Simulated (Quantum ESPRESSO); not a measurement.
# Ca2Si (Fm-3m): zone-centre phonons

Which modes does Ca2Si (Fm-3m) have at the zone centre?

Main program and level: Quantum ESPRESSO 7.5; DFT LDA, scalar-relativistic, plane waves, PseudoDojo norm-conserving pseudopotentials.

## (1) The starting structure

The structure is cubic, space group Fm-3m (No. 225). The conventional cell has a = 7.170 Å, b = 7.170 Å, c = 7.170 Å, α = 90.00°, β = 90.00°, γ = 90.00°. Nearest to Ca lie 4 Si at 3.10 Å. Si has 8 Ca at 3.10 Å nearest. Farther neighbours are not listed.

## (2) A first look

Before anything dear is run, a loose run with smearing shows whether this is a metal and how far the cell is from rest.

Input file probe.in:

```
 &control
    calculation='scf',
    prefix='x',
    outdir='./tmp',
    pseudo_dir='./pseudo',
    tprnfor=.true.,
    tstress=.true.,
    verbosity='high',
 /
 &system
    ibrav=2,
    celldm(1)=13.55021625,
    nat=3,
    ntyp=2,
    ecutwfc=79.0,
    occupations='smearing',
    smearing='gaussian',
    degauss=0.01,
 /
 &electrons
    conv_thr=1.0d-07,
    mixing_beta=0.7,
    electron_maxstep=100,
 /
ATOMIC_SPECIES
 Ca     40.0780  Ca.upf
 Si     28.0850  Si.upf
ATOMIC_POSITIONS crystal
 Ca     0.250000000   0.250000000   0.250000000
 Ca     0.750000000   0.750000000   0.750000000
 Si     0.000000000   0.000000000   0.000000000
K_POINTS automatic
 4 4 4 0 0 0
```

Started as:

```bash
OMP_NUM_THREADS=1 mpirun -n 4 pw.x -nk 4 -in probe.in > probe.out
```

Log:

```text
[banners, grids, parts of the stress and lines that vanish by symmetry left out]
Program PWSCF v.7.5
     bravais-lattice index     =            2
     lattice parameter (alat)  =      13.5502  a.u.
[...]
kinetic-energy cutoff     =      79.0000  Ry
     charge density cutoff     =     316.0000  Ry
     scf convergence threshold =      1.0E-07
[...]
Exchange-correlation= SLA  PW   NOGX NOGC
                           (   1   4   0   0   0   0   0)
[...]
48 Sym. Ops., with inversion, found
[...]
(     0          1          0      )
                  (     0          0          1      )
[...]
(  0.0000000  1.0000000  0.0000000 )
                  (  0.0000000  0.0000000  1.0000000 )
[...]
(     1          0         -1      )
                  (     0          0         -1      )
[...]
(     0          1         -1      )
                  (     0          1          0      )
[...]
( -1.0000000  0.0000000  0.0000000 )
                  (  0.0000000  1.0000000  0.0000000 )
[...]
number of k points=     8  Gaussian smearing, width (Ry)=  0.0100
[...]
End of self-consistent calculation
[...]
the Fermi energy is     5.2132 ev
!    total energy              =    -163.32379675 Ry
[...]
convergence has been achieved in   9 iterations
[...]
atom    1 type  1   force =     0.00000000    0.00000000    0.00000000
     atom    2 type  1   force =     0.00000000    0.00000000   -0.00000000
     atom    3 type  2   force =     0.00000000   -0.00000000    0.00000000
[...]
Total force =     0.000000     Total SCF correction =     0.000000
[...]
total   stress  (Ry/bohr**3)                   (kbar)     P=      -26.64
[...]
XML data file, charge density, pseudopotentials, collected wavefunctions

   JOB DONE.
```

The job ended after 5.3 s (4 MPI ranks of Arm Neoverse V2, shared host; 21 s of CPU time).

Read from the output:

```
volume per atom   : 30.72 Å³
pressure          : -2.664 GPa
gap on the k-mesh : 0.5001 eV
```

A gap of 0.50 eV opens on this mesh, so the crystal is taken as an insulator; the start stands at -2.7 GPa.

## (3) Relaxing the cell and atoms

The relaxation runs at a cutoff a fifth above that of the response, since stress converges more slowly with the basis than frequencies do. Forces and stress are brought to rest with tight thresholds.

Input file relax.in:

```
 &control
    calculation='vc-relax',
    prefix='x',
    outdir='./tmp',
    pseudo_dir='./pseudo',
    tprnfor=.true.,
    tstress=.true.,
    forc_conv_thr=2.0d-05,
    etot_conv_thr=1.0d-07,
    nstep=40,
 /
 &system
    ibrav=2,
    celldm(1)=13.55021625,
    nat=3,
    ntyp=2,
    ecutwfc=95,
    occupations='fixed',
    nbnd=14,
 /
 &electrons
    conv_thr=1.0d-11,
    mixing_beta=0.7,
    electron_maxstep=100,
 /
 &ions
 /
 &cell
    press_conv_thr=0.2,
 /
ATOMIC_SPECIES
 Ca     40.0780  Ca.upf
 Si     28.0850  Si.upf
ATOMIC_POSITIONS crystal
 Ca     0.250000000   0.250000000   0.250000000
 Ca     0.750000000   0.750000000   0.750000000
 Si     0.000000000   0.000000000   0.000000000
K_POINTS automatic
 8 8 8 0 0 0
```

Started as:

```bash
OMP_NUM_THREADS=1 mpirun -n 4 pw.x -nk 4 -in relax.in > relax.out
```

Log:

```text
[banners, grids, parts of the stress and lines that vanish by symmetry left out]
[banner, memory and clock lines left out]
Program PWSCF v.7.5

[...]
kinetic-energy cutoff     =      95.0000  Ry
     charge density cutoff     =     380.0000  Ry
     scf convergence threshold =      1.0E-11
[...]
energy convergence thresh.=      1.0E-07
     force convergence thresh. =      2.0E-05
     press convergence thresh. =      2.0E-01
     Exchange-correlation= SLA  PW   NOGX NOGC
                           (   1   4   0   0   0   0   0)
[...]
48 Sym. Ops., with inversion, found
[...]
number of k points=    29
[...]
c_bands:  1 eigenvalues not converged
[...]
c_bands:  1 eigenvalues not converged
[...]
End of self-consistent calculation
[...]
highest occupied, lowest unoccupied level (ev):     4.9295    5.4402
!    total energy              =    -163.32490173 Ry
[...]
convergence has been achieved in  15 iterations
[...]
atom    1 type  1   force =     0.00000000    0.00000000    0.00000000
     atom    2 type  1   force =     0.00000000    0.00000000   -0.00000000
     atom    3 type  2   force =     0.00000000    0.00000000    0.00000000
     Total force =     0.000000     Total SCF correction =     0.000000
[...]
total   stress  (Ry/bohr**3)                   (kbar)     P=      -26.41
[...]
number of bfgs steps    =   0
[...]
CELL_PARAMETERS (alat= 13.55021625)
[...]
ATOMIC_POSITIONS (crystal)
Ca               0.2500000000        0.2500000000        0.2500000000
Ca               0.7500000000        0.7500000000        0.7500000000
Si               0.0000000000        0.0000000000        0.0000000000
[...]
New effective cutoffs (rho, wfc):  382.71   95.85
[...]
c_bands:  1 eigenvalues not converged
[...]
End of self-consistent calculation
[...]
highest occupied, lowest unoccupied level (ev):     5.0405    5.5322
!    total energy              =    -163.32627737 Ry
[...]
convergence has been achieved in   7 iterations
[...]
atom    1 type  1   force =    -0.00000000    0.00000000   -0.00000000
     atom    2 type  1   force =     0.00000000   -0.00000000    0.00000000
     atom    3 type  2   force =    -0.00000000    0.00000000   -0.00000000
     Total force =     0.000000     Total SCF correction =     0.000000
[...]
total   stress  (Ry/bohr**3)                   (kbar)     P=      -22.08
[...]
number of bfgs steps    =   1
[...]
WARNING: bfgs curvature condition failed, Theta= 0.966
[...]
CELL_PARAMETERS (alat= 13.55021625)
[...]
ATOMIC_POSITIONS (crystal)
Ca               0.2500000000        0.2500000000        0.2500000000
[...]
New effective cutoffs (rho, wfc):  387.94   97.16
[...]
c_bands:  1 eigenvalues not converged
[...]
End of self-consistent calculation
[...]
highest occupied, lowest unoccupied level (ev):     5.2112    5.6730
!    total energy              =    -163.32784339 Ry
[...]
convergence has been achieved in   8 iterations
[...]
atom    1 type  1   force =    -0.00000000    0.00000000    0.00000000
     atom    2 type  1   force =     0.00000000   -0.00000000   -0.00000000
     atom    3 type  2   force =     0.00000000    0.00000000   -0.00000000
[...]
End of self-consistent calculation
[...]
highest occupied, lowest unoccupied level (ev):     5.5515    5.9518
!    total energy              =    -163.32905041 Ry
[...]
convergence has been achieved in   8 iterations
[...]
atom    1 type  1   force =     0.00000000    0.00000000    0.00000000
     atom    2 type  1   force =     0.00000000    0.00000000    0.00000000
     atom    3 type  2   force =    -0.00000000   -0.00000000    0.00000000
     Total force =     0.000000     Total SCF correction =     0.000000
[...]
total   stress  (Ry/bohr**3)                   (kbar)     P=        0.19
[...]
number of bfgs steps    =   4
[...]
CELL_PARAMETERS (alat= 13.55021625)
[...]
ATOMIC_POSITIONS (crystal)
[...]
New effective cutoffs (rho, wfc):  398.10   99.71
[...]
End of self-consistent calculation
[...]
highest occupied, lowest unoccupied level (ev):     5.5474    5.9484
!    total energy              =    -163.32905059 Ry
[...]
convergence has been achieved in   5 iterations
[...]
atom    1 type  1   force =    -0.00000000   -0.00000000    0.00000000
     atom    2 type  1   force =    -0.00000000    0.00000000   -0.00000000
     atom    3 type  2   force =    -0.00000000   -0.00000000    0.00000000
     Total force =     0.000000     Total SCF correction =     0.000000
[...]
total   stress  (Ry/bohr**3)                   (kbar)     P=       -0.00
[...]
number of bfgs steps    =   5
[...]
small trust_radius: resetting bfgs history
[...]
CELL_PARAMETERS (alat= 13.55021625)
[...]
ATOMIC_POSITIONS (crystal)
[...]
New effective cutoffs (rho, wfc):  398.10   99.71
[...]
End of self-consistent calculation
[...]
highest occupied, lowest unoccupied level (ev):     5.5474    5.9485
!    total energy              =    -163.32905059 Ry
[...]
convergence has been achieved in   2 iterations
[...]
atom    1 type  1   force =    -0.00000000   -0.00000000   -0.00000000
     atom    2 type  1   force =    -0.00000000   -0.00000000    0.00000000
     atom    3 type  2   force =     0.00000000    0.00000000    0.00000000
     Total force =     0.000000     Total SCF correction =     0.000000
[...]
total   stress  (Ry/bohr**3)                   (kbar)     P=       -0.00
[...]
bfgs converged in   7 scf cycles and   6 bfgs steps
[...]
End of BFGS Geometry Optimization
     Final enthalpy           =    -163.3290505858 Ry
     File ./tmp/x.bfgs deleted, as requested
[...]
CELL_PARAMETERS (alat= 13.55021625)
[...]
ATOMIC_POSITIONS (crystal)
[...]
Ca               0.7500000000        0.7500000000        0.7500000000
Si               0.0000000000       -0.0000000000        0.0000000000
[...]
Final scf calculation at the relaxed structure.
[...]
kinetic-energy cutoff     =      95.0000  Ry
     charge density cutoff     =     380.0000  Ry
     scf convergence threshold =      1.0E-13
[...]
press convergence thresh. =      2.0E-01
     Exchange-correlation= SLA  PW   NOGX NOGC
                           (   1   4   0   0   0   0   0)
[...]
48 Sym. Ops., with inversion, found
[...]
number of k points=    29
[...]
c_bands:  2 eigenvalues not converged
[...]
c_bands:  1 eigenvalues not converged
[...]
End of self-consistent calculation
[...]
highest occupied, lowest unoccupied level (ev):     5.5474    5.9485
!    total energy              =    -163.32904850 Ry
[...]
convergence has been achieved in  16 iterations
[...]
atom    1 type  1   force =    -0.00000000   -0.00000000   -0.00000000
     atom    2 type  1   force =     0.00000000    0.00000000    0.00000000
     atom    3 type  2   force =     0.00000000    0.00000000    0.00000000
     Total force =     0.000000     Total SCF correction =     0.000000
[...]
total   stress  (Ry/bohr**3)                   (kbar)     P=       -0.00
[...]
XML data file, charge density, pseudopotentials, collected wavefunctions
```

Elapsed: 2.1 min, on 4 MPI ranks; 8.3 min of CPU time.

Step by step:

```
step  energy less that of the first step (eV)  largest force (eV/Å)  pressure (GPa)  volume (Å³)
   1                                   0.0000                0.0000           -2.64        92.17
   2                                  -0.0187                0.0000           -2.21        90.93
   3                                  -0.0400                0.0000           -1.51        89.10
   4                                  -0.0557                0.0000           -0.33        86.40
   5                                  -0.0564                0.0000            0.02        85.67
   6                                  -0.0564                0.0000            0.00        85.71
   7                                  -0.0564                0.0000            0.00        85.71
   8                                  -0.0564                0.0000            0.00        85.71
```

```
conventional cell, symmetrised  before  after  change
                         a (Å)   7.170  6.999  -2.4 %
                         b (Å)   7.170  6.999  -2.4 %
                         c (Å)   7.170  6.999  -2.4 %
              volume (Å³/atom)   30.72  28.57  -7.0 %
```

Final coordinates:

```xyz
3
Lattice="-3.4995 0.0000 3.4995 0.0000 3.4995 3.4995 -3.4995 3.4995 0.0000" Properties=species:S:1:pos:R:3 pbc="T T T"
Ca   -1.7498    1.7498    1.7498
Ca   -5.2493    5.2493    5.2493
Si    0.0000    0.0000    0.0000
```

The last row of the table of steps is pw.x's closing run on a basis chosen anew for the final cell, so its energy can jump.

Numbers from this step:

```
volume per atom   : 28.57 Å³
pressure          : 0 GPa
gap on the k-mesh : 0.4011 eV
```

The volume changes by -7.0 % from the cell with which this run began.

## (4) Self-consistent run for the response

Perturbation theory inherits every error of the wavefunctions, so the threshold is set near the limit of the arithmetic. With a gap, occupations are fixed, which also allows the response to an electric field.

Input file scf.in:

```
 &control
    calculation='scf',
    prefix='x',
    outdir='./tmp',
    pseudo_dir='./pseudo',
    tprnfor=.true.,
    tstress=.true.,
 /
 &system
    ibrav=2,
    celldm(1)=13.22620884,
    nat=3,
    ntyp=2,
    ecutwfc=79.0,
    occupations='fixed',
    nbnd=14,
 /
 &electrons
    conv_thr=1.0d-12,
    mixing_beta=0.7,
    electron_maxstep=100,
 /
ATOMIC_SPECIES
 Ca     40.0780  Ca.upf
 Si     28.0850  Si.upf
ATOMIC_POSITIONS crystal
 Ca     0.250000000   0.250000000   0.250000000
 Ca     0.750000000   0.750000000   0.750000000
 Si     0.000000000   0.000000000   0.000000000
K_POINTS automatic
 8 8 8 0 0 0
```

Started as:

```bash
OMP_NUM_THREADS=1 mpirun -n 4 pw.x -nk 4 -in scf.in > scf.out
```

Log:

```text
[banners, grids, parts of the stress and lines that vanish by symmetry left out]
[banner, memory and clock lines left out]
Program PWSCF v.7.5

[...]
kinetic-energy cutoff     =      79.0000  Ry
     charge density cutoff     =     316.0000  Ry
     scf convergence threshold =      1.0E-12
[...]
Exchange-correlation= SLA  PW   NOGX NOGC
                           (   1   4   0   0   0   0   0)
[...]
48 Sym. Ops., with inversion, found
[...]
number of k points=    29
[...]
c_bands:  1 eigenvalues not converged
[...]
c_bands:  1 eigenvalues not converged
     c_bands:  1 eigenvalues not converged
[...]
End of self-consistent calculation
[...]
highest occupied, lowest unoccupied level (ev):     5.5474    5.9485
!    total energy              =    -163.32903026 Ry
[...]
convergence has been achieved in  15 iterations
[...]
atom    1 type  1   force =    -0.00000000   -0.00000000   -0.00000000
     atom    2 type  1   force =     0.00000000    0.00000000    0.00000000
     atom    3 type  2   force =    -0.00000000   -0.00000000    0.00000000
     Total force =     0.000000     Total SCF correction =     0.000000
[...]
total   stress  (Ry/bohr**3)                   (kbar)     P=       -0.01
[...]
XML data file, charge density, pseudopotentials, collected wavefunctions
```

The job ended after 25 s (4 MPI ranks; 1.7 min of CPU time).

Numbers from this step:

```
pressure : -0.001 GPa
```

The cell stands at -0.001 GPa, close enough for phonons.

(Part 1 of 4 ends here.)

[Host names and launcher messages were left out of these logs when they were recorded.]

[Logs are printed without paths, hosts, clocks, repeated set-up lines and the standing remarks that a program may print on its own settings, such as how far it seeks lower states.]

[Hosts, paths, dates, database ids (printed as entryN), source tags and the programs' standing remarks are cut or masked in the printed files.]
